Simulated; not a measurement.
Computed results, one entry a study.

```
Tc of NbInAu in the AlB2 type from its phonons
1.0
     4.68313    0.00000    0.00000
    -2.34156    4.05571    0.00000
     0.00000    0.00000    3.03469
Nb In Au
1 1 1
Direct
  0.00000 0.00000 0.00000
  0.33333 0.66667 0.50000
  0.66667 0.33333 0.50000
# method: DFT PBE, scalar-relativistic, plane waves, PAW; PAW set soft_1
# program: unnamed code
# settings of one run: cutoff 420 eV, 6×6×9 k-mesh, Methfessel-Paxton occupations, smearing width 0.2 eV, 12×12×16 scattering mesh, 3×3×3 q-mesh, PAW set soft 1
# cost: 9 runs, 26 min in all on 4 threads of Arm Neoverse V1, shared host (the runs of this entry)
# notes: The structure was built from a prototype and need not be the compound’s stable phase. The resistivity is not converged: the component that moves most changes by 30 % between the two finest meshes at 300 K. No spin–orbit coupling, which matters for Au. The structure is a hand-built model. By the run’s own test λ is not converged in the fine mesh: it moves by 16 % between the two finest. The run’s transport test calls it not converged in the mesh; ρ(300 K) moves by 30 % in the component that moves most. The compound is a prototype filled by a generator; whether it can be made, and whether it orders so, was not tested. [rest of the remark cut]
# meshes: q 3×3×3, k 6×6×9, scattering 12×12×16
# coupling constant λ: 0.830
# log mean phonon energy ħω_log: 9.18 meV
# Allen–Dynes Tc at μ* = 0.1: 5.65 K
# Allen–Dynes Tc at μ* = 0.13: 4.59 K
# anisotropic Eliashberg Tc at μ* = 0.1: 5.63 K
# anisotropic Eliashberg Tc at μ* = 0.13: 4.57 K
```

[Logs are printed without paths, hosts, clocks, repeated set-up lines and the standing remarks that a program may print on its own settings, such as how far it seeks lower states.]

[Hosts, paths, dates, database ids (printed as entryN), source tags and the programs' standing remarks are cut or masked in the printed files.]
